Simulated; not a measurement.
**A LiH/LiF heterostructure: alignment and tunnelling**

Is the second crystal in LiH/LiF a barrier for electrons, for holes, or both? The lead is LiH rock salt(111) and the layer set into it LiF rock salt(111), on a common net of side 2.835 Å (+0.0 % and -1.5 % against typed lattice constants near PBE's). Layer spacings come from each crystal relaxed along the normal on that net, and the joins take bond lengths estimated from both crystals. The first steps treat the bulk crystals alone.

Method: PBE DFT, plane waves, PAW files, in the first sound run; inputs show where later runs differ.

**1. Starting point**

It takes space group Fm-3m (No. 225, cubic). Conventional cell: a = 4.010 Å, b = 4.010 Å, c = 4.010 Å, α = 90.00°, β = 90.00°, γ = 90.00°. Nearest to Li lie 6 H at 2.00 Å. Nearest to H lie 6 Li at 2.00 Å. Farther neighbours are not listed.

**2. Relaxing along the normal, strain -0.0002, crystal LiH rock salt(111)**

The crystal is held to the common net and relaxed along the normal.

The input, input.yaml:

```yaml
crystal:
  lattice:
    - [2.835, 0.0, 0.0]
    - [-1.4175, 2.4551820197, 0.0]
    - [0.0, 0.0, 6.9463779606]
  atoms:
    - { symbol: Li, position: [0.0, 0.0, 0.0] }
    - { symbol: H, position: [0.3333333333, 0.6666666667, 0.1666666667] }
    - { symbol: Li, position: [0.6666666667, 0.3333333333, 0.3333333333] }
    - { symbol: H, position: [0.0, 0.0, 0.5] }
    - { symbol: Li, position: [0.3333333333, 0.6666666667, 0.6666666667] }
    - { symbol: H, position: [0.6666666667, 0.3333333333, 0.8333333333] }
kpoints:
  mp_grid: { grid: [12, 12, 4] }
scf:
  occupations: { method: fixed }
  max_iter: 120
hamiltonian:
  xc: pbe
output: {}
relax:
  f_tol: 0.01
  max_steps: 40
  cell: { fix: [a, b, angles] }
```

Started as:

```console
$ dft run input.yaml --threads 4 --pin off --max-ram 10240MiB --backend cpu --events-out ev --progress --plain --runs-dir out
```

Numbers of over 12 decimals in the logs are rounded to 6 here.

The log of the run:

```text
Engine: dft, x86_64-unknown-linux-gnu
Pseudopotentials: kind: paw
Pseudopotential: Li, paw, valence charge 3, recommended cutoff 420 eV (normal), Li.paw
Pseudopotential: H, paw, valence charge 1, recommended cutoff 420 eV (normal), H.paw
Functional definition: PBE
  parameter kappa = 0.804
  parameter beta = 0.066725
  exchange = pbe_x(kappa = kappa, mu = beta*pi^2/3)
  correlation = pbe_c(beta = beta)
Crystal: 6 atoms, lattice volume = 48.350 Å³
Basis set: ecut = 420 eV, 947 PW (Γ), exchange–correlation on 40×40×96 points (8 copies of the dense FFT grid, shifted against one another)
Bands: 12, of which v1, the nominal top of the filled ones, is band 6 counted from 1 (5 counted from 0)
Symmetry: 36 space group operations
Space group: R-3m (ITA 166), of the structure as read, at distance tolerance 3.6e-5 Å
k-points: 69 of 576
Non-local potential: Li, projectors of the file, l = 0: 3, l = 1: 2, l = 2: 1
Non-local potential: H, projectors of the file, l = 0: 2, l = 1: 1
PAW form: soft (Blöchl's): semilocal exchange-correlation on the pseudo side does not see the compensation charge
PAW one-centre angular grid: Li, 110 points (default); XC on 64 Gauss nodes
PAW one-centre angular grid: H, 110 points (default); XC on 64 Gauss nodes
Initial density: superposition of atomic densities (neutral atoms: chi_scale 0, normalization atom), corrected by the library's trained network
Initial wavefunctions: pseudopotential atomic-orbital guess
Functional: x = pbe(κ = 0.804, μ = 0.219515), c = pbe(β = 0.066725)
SCF iter   1: F=—  HF=-664.175185 eV  |F-HF|=—  |Δ(HF+E_count)|=         —  Δρ=9.55e-4  dr2=2.09e-4  ethr=1.77e-3  ⟨swp⟩=3.2  Hψ=3715  notcnv=0  defer=258
preconditioner: auto → none  [insulator: Δε(μ)=2.973 eV  Ē_g=10.636 eV  n_scr=4 (ndim 8)  ℏωp=13.1 eV  f_vac=0.000  ε∞_Penn≈2.5]
SCF iter   2: F=—  HF=-664.175208 eV  |F-HF|=—  |Δ(HF+E_count)|=   2.24e-5  Δρ=4.06e-4  dr2=3.31e-5  ethr=1.74e-6  ⟨swp⟩=2.0  Hψ=1525  notcnv=0  defer=269
SCF iter   3: F=—  HF=-664.175267 eV  |F-HF|=—  |Δ(HF+E_count)|=   5.91e-5  Δρ=6.24e-5  dr2=1.13e-6  ethr=2.75e-7  ⟨swp⟩=2.0  Hψ=1069  notcnv=0  defer=194
automatic band count: iteration 3 solves 11 bands in place of 12: the levels show a gap, and the empty bands left out lie too high to hold charge; the band table lists the bands solved (type scf.n_extra_bands for more)
iter 4 did not close the SCF: its close was put off for the readings that it lacked (scf_convergence_deferred on its scf_iter line)
SCF iter   4: F=-664.175270 eV  HF=-664.175270 eV  |F-HF|=4.75e-9  |Δ(HF+E_count)|=   3.02e-6  Δρ=3.20e-6  dr2=2.66e-9  ethr=9.39e-9  ⟨swp⟩=2.0  Hψ=925  notcnv=0  defer=200
iter 5 did not close the SCF: its close was put off for the readings that it lacked (scf_convergence_deferred on its scf_iter line)
SCF iter   5: F=-664.175270 eV  HF=-664.175270 eV  |F-HF|=5.40e-11  |Δ(HF+E_count)|=   6.04e-9  Δρ=3.67e-7  dr2=2.26e-11  ethr=2.22e-11  ⟨swp⟩=2.2  Hψ=967  notcnv=0  defer=200
SCF iter   6: F=-664.175270 eV  HF=-664.175270 eV  |F-HF|=2.27e-13  |Δ(HF+E_count)|=  6.07e-11  Δρ=3.30e-8  dr2=1.49e-13  ethr=1.00e-12  ⟨swp⟩=1.0  Hψ=1960  notcnv=0
SCF 1 converged in 6 iterations: F = -664.175270 eV  dr2 = 1.49e-13
  greatest PAW one-centre occupation: 1.000 electrons in one spin orbital (limit 2), on the Li atom at site 4 (counted from 0), in its partial waves of l = 0
relax step   1: F+E_penalty+E_count = -664.17526979 eV  Δ(F+E_penalty+E_count) = +0.000e0 eV  max|allowed force component| = 9.233e-29 eV/Å  Δτ_max = 0.0000 Å  P = -0.073 GPa  Ω = 48.350 Å³  fix = [a, b, alpha, beta, gamma]  reactions: a -0.063, b -0.063 GPa  (6 SCF iters, dr2 threshold 1.00e-7 eV, accepted)
Crystal: 6 atoms, lattice volume = 48.298 Å³
Initial density: handed on by an earlier stage of this run
Initial wavefunctions: those handed on with the density
iter 1 solved again at ethr=1.89e-8 eV; its pass at ethr=3.10e-3 eV (dr2=2.27e-6 eV) is discarded
SCF iter   1: F=—  HF=-664.175331 eV  |F-HF|=—  |Δ(HF+E_count)|=         —  Δρ=7.19e-5  dr2=2.28e-6  ethr=1.89e-8  ⟨swp⟩=2.6  Hψ=3867  notcnv=0
automatic band count: iteration 1 solves 9 bands in place of 12: the levels show a gap, and the empty bands left out lie too high to hold charge; the band table lists the bands solved (type scf.n_extra_bands for more)
preconditioner: auto → none  [insulator: Δε(μ)=2.986 eV  Ē_g=8.775 eV  n_scr=4 (ndim 8)  ℏωp=13.1 eV  f_vac=0.000  ε∞_Penn≈3.2]
SCF iter   2: F=—  HF=-664.175320 eV  |F-HF|=—  |Δ(HF+E_count)|=   1.11e-5  Δρ=2.38e-5  dr2=2.70e-7  ethr=1.89e-8  ⟨swp⟩=2.0  Hψ=824  notcnv=0
SCF iter   3: F=-664.175320 eV  HF=-664.175320 eV  |F-HF|=1.32e-10  |Δ(HF+E_count)|=   9.61e-8  Δρ=2.71e-6  dr2=2.12e-9  ethr=1.77e-10  ⟨swp⟩=2.3  Hψ=2155  notcnv=0
SCF 2 converged in 3 iterations: F = -664.175320 eV  dr2 = 2.12e-9
relax step   2: F+E_penalty+E_count = -664.17532008 eV  Δ(F+E_penalty+E_count) = -5.028e-5 eV  max|allowed force component| = 7.023e-27 eV/Å  Δτ_max = 0.0000 Å  P = -0.034 GPa  Ω = 48.298 Å³  energy of the carried Pulay correction = +3.814e-5 eV  fix = [a, b, alpha, beta, gamma]  reactions: a -0.059, b -0.059 GPa  (3 SCF iters, dr2 threshold 2.12e-8 eV, accepted)
Initial wavefunctions: pseudopotential atomic-orbital guess (no wavefunctions were taken with the density)
iter 1 solved again at ethr=4.73e-11 eV; its pass at ethr=3.10e-3 eV (dr2=5.67e-9 eV) is discarded
SCF iter   1: F=—  HF=-664.175288 eV  |F-HF|=—  |Δ(HF+E_count)|=         —  Δρ=5.48e-6  dr2=3.41e-9  ethr=4.73e-11  ⟨swp⟩=3.0  Hψ=5902  notcnv=0  defer=258
preconditioner: auto → none  [insulator: Δε(μ)=2.985 eV  Ē_g=10.648 eV  n_scr=4 (ndim 8)  ℏωp=13.1 eV  f_vac=0.000  ε∞_Penn≈2.5]
SCF iter   2: F=—  HF=-664.175278 eV  |F-HF|=—  |Δ(HF+E_count)|=   1.04e-5  Δρ=2.80e-6  dr2=8.83e-10  ethr=2.84e-11  ⟨swp⟩=2.0  Hψ=1132  notcnv=0  defer=258
SCF iter   3: F=-664.175278 eV  HF=-664.175278 eV  |F-HF|=4.20e-11  |Δ(HF+E_count)|=   2.57e-9  Δρ=2.11e-7  dr2=6.93e-12  ethr=1.00e-12  ⟨swp⟩=3.0  Hψ=2622  notcnv=0
SCF 3 converged in 3 iterations: F = -664.175278 eV  dr2 = 6.93e-12
relax step   3: F+E_penalty+E_count = -664.17527811 eV  Δ(F+E_penalty+E_count) = +4.196e-5 eV  max|allowed force component| = 6.231e-29 eV/Å  Δτ_max = 0.0000 Å  P = -0.034 GPa  Ω = 48.298 Å³  fix = [a, b, alpha, beta, gamma]  reactions: a -0.059, b -0.059 GPa  stress off target by 1.60e-2 GPa on what of the cell is left free  SCF on the basis re-selected at this cell (its energy is not comparable with the rows above)  (3 SCF iters)
basis re-selected at this cell: Δ(F+E_penalty+E_count) = +4.196e-5 eV, ΔP = -0.000 GPa vs the last step (what re-selecting the basis moved, of the pressure what is left beyond the Pulay correction that the steps carried, after the strain that the cell walked since its last selection, with what the two solves' SCF thresholds leave and, on support functions, any second-order correction that the steps lacked; it is no m [...]
SCF converged after 3 iterations
Free energy (F): -664.175278 eV
Harris-Foulkes:  -664.175278 eV  (|F-HF|=4.20e-11)
Internal energy: -664.175278 eV  (E = F + TS)
E sigma→0 (E₀):  -664.175278 eV
Fermi energy:    0.737009 eV
--- Per-component energies (eV) ---
  E_band       = -270.538104
  E_kinetic    = 107.975910
  E_local      = -373.782749  (includes V_loc(G=0)·N_el)
  E_nonlocal   = -95.191019
  E_hartree    = 104.458916
  E_xc         = -60.681095
  E_vxc        = -78.340159  (∫ρ·V_xc dr)
  E_paw        = -64.651968  (= ΣΔE_a)
  E_vpaw       = -40.114398  (= ΣTr[D̂ρ^β])
  E_aug_tail   = -0.003514  (compensation charges beyond the density's cutoff)
  E_ewald      = -282.299759
  E_smearing   = -0.000000  (= −TS)
  E_closure    = -0.000000  (closes the sum)
  Σ components = -664.175278   (vs F -664.175278, Δ=0.00e0)
--- Forces (eV/Å), atoms counted from 1 ---
  atom   1  Li     0.00000000     0.00000000     0.00000000
  atom   2  H      0.00000000    -0.00000000     0.00000000
  atom   3  Li    -0.00000000    -0.00000000     0.00000000
  atom   4  H     -0.00000000     0.00000000     0.00000000
  atom   5  Li     0.00000000     0.00000000     0.00000000
  atom   6  H      0.00000000     0.00000000     0.00000000
  max |Σ_I F_I| component: 7.39e-29 eV/Å
--- Stress (GPa, compression-positive) ---
       -0.058888       0.000000      -0.000000
        0.000000      -0.058888      -0.000000
       -0.000000      -0.000000       0.015962
  P = ⅓ Tr σ = -0.0339 GPa (-0.339 kbar)
--- Relaxed structure (2 steps of the walk, 2 accepted, 1 SCFs on fresh bases) ---
  F+E_penalty+E_count = -664.17527811 eV   max|allowed force component| = 6.231e-29 eV/Å   (the final SCF, on the basis selected at the relaxed cell)
  cell:  # Å, volume = 48.2981 Å³
    - [2.835000, 0, 0]
    - [-1.417500, 2.455182, 0]
    - [0, 0, 6.938941]
  atoms:
    - { symbol: Li, position: [0, 0, 0] }
    - { symbol: H, position: [0.333333, 0.666667, 0.166667] }
    - { symbol: Li, position: [0.666667, 0.333333, 0.333333] }
    - { symbol: H, position: [0, 0, 0.500000] }
    - { symbol: Li, position: [0.333333, 0.666667, 0.666667] }
    - { symbol: H, position: [0.666667, 0.333333, 0.833333] }
```

It took 1.5 s on 4 threads of AMD EPYC 9R45, shared host; peak memory 0.41 GiB.

Step by step:

| step | energy less that of the first step (eV) | largest force component (eV/Å) | pressure (GPa) | volume (Å³) |
| --- | --- | --- | --- | --- |
| 1 | 0.0000 | 0.0000 | -0.07 | 48.35 |
| 2 | -0.0001 | 0.0000 | -0.03 | 48.30 |
| 3* | 0.0000 | 0.0000 | -0.03 | 48.30 |

Relaxation steps marked * repeat the geometry before them on a plane-wave basis chosen anew for their cell, so energy and pressure can jump there.

Forces are held to the 36 operations that the run works with; a distortion that breaks them can't arise in this run.

| cell as run | before | after | change |
| --- | --- | --- | --- |
| a (Å) | 2.835 | 2.835 | -0.0 % |
| b (Å) | 2.835 | 2.835 | -0.0 % |
| c (Å) | 6.946 | 6.939 | -0.1 % |
| volume (Å³/atom) | 8.06 | 8.05 | -0.1 % |

Final coordinates:

```xyz
6
Lattice="2.8350 0.0000 0.0000 -1.4175 2.4552 0.0000 0.0000 0.0000 6.9389" Properties=species:S:1:pos:R:3 pbc="T T T"
Li    0.0000    0.0000    0.0000
H     0.0000    1.6368    1.1565
Li    1.4175    0.8184    2.3130
H     0.0000    0.0000    3.4695
Li    0.0000    1.6368    4.6260
H     1.4175    0.8184    5.7825
```

This step gave:

* free energy: -664.1753 eV
* Fermi energy: 0.7370 eV
* pressure: -0.03394 GPa

**3. Band edges, strain -0.0002, crystal LiH rock salt(111)**

The band edges of this cell are searched, off the mesh as well.

Changes to input.yaml since step 2:

```diff
@@ -4,3 +4,3 @@
     - [-1.4175, 2.4551820197, 0.0]
-    - [0.0, 0.0, 6.9463779606]
+    - [0.0, 0.0, 6.9389410572]
   atoms:
@@ -14,2 +14,3 @@
   mp_grid: { grid: [12, 12, 4] }
+  band_path: { path: [VBM, CBM], npoints: 24 }
 scf:
@@ -19,6 +20,7 @@
   xc: pbe
-output: {}
-relax:
-  f_tol: 0.01
-  max_steps: 40
-  cell: { fix: [a, b, angles] }
+output:
+  eigenvalues: true
+checkpoint:
+  write: LiH.run
+  compress: false
+  write_wavefunctions: false
```

The log of the run:

```text
[...]
Crystal: 6 atoms, lattice volume = 48.298 Å³
Basis set: ecut = 420 eV, 947 PW (Γ)
Bands: 12, of which v1, the nominal top of the filled ones, is band 6 counted from 1 (5 counted from 0)
Symmetry: 36 space group operations
[...]
k-points: 69 of 576
[...]
SCF iter   1: F=—  HF=-664.175191 eV  |F-HF|=—  |Δ(HF+E_count)|=         —  Δρ=9.56e-4  dr2=2.09e-4  ethr=1.77e-3  ⟨swp⟩=3.2  Hψ=3712  notcnv=0  defer=258
[...]
SCF iter   6: F=-664.175288 eV  HF=-664.175288 eV  |F-HF|=0.00e0  |Δ(HF+E_count)|=  5.68e-11  Δρ=3.25e-8  dr2=1.51e-13  ethr=1.00e-12  ⟨swp⟩=5.0  Hψ=3801  notcnv=0
SCF 1 converged in 6 iterations: F = -664.175288 eV  dr2 = 1.51e-13
[...]
NSCF: frozen V_eff on 34 k-points
[...]
SCF converged after 6 iterations
Free energy (F): -664.175288 eV
[...]
Internal energy: -664.175288 eV  (E = F + TS)
E sigma→0 (E₀):  -664.175288 eV
Fermi energy:    0.737013 eV
[...]
--- Band table (eV; the first three rows and the last of 69) ---
  k-point 0: bands = [... 2 lower, -43.4965, -4.7045, -2.9056, -2.9056, 8.0574, 8.0574, 15.0374, 15.0374, ... 2 higher]
  k-point 1: bands = [... 2 lower, -43.4880, -4.5811, -3.6359, -2.2032, 6.3171, 10.4686, 14.5555, 15.7974, ... 2 higher]
  k-point 2: bands = [... 2 lower, -43.4849, -4.2171, -4.2171, -1.8840, 5.6479, 13.2409, 13.2409, 14.3907, ... 2 higher]
  k-point 68: bands = [... 2 lower, -43.4742, -0.3598, -0.3598, -0.3598, 5.9115, 5.9115, 5.9115, 7.8200, ... 2 higher]
```

Run time: 1.8 s. Hardware: 4 threads; peak memory 0.38 GiB.

Numbers from this step:

* gap on the k-mesh: 2.985 eV
* gap on path: 2.985 eV, by band count; negative where bands overlap
* edge places on path: 0, 0 1/A along the path

Levels at VBM (eV): -2.22, -2.22, 0.00, 2.99, 5.29, 5.29.

The searched edges give 2.99 eV, as on the mesh.

(Continued in part 2 of 5.)

[Logs are printed without paths, hosts, clocks, repeated set-up lines and the standing remarks that a program may print on its own settings, such as how far it seeks lower states.]

[Hosts, paths, dates, database ids (printed as entryN), source tags and the programs' standing remarks are cut or masked in the printed files.]
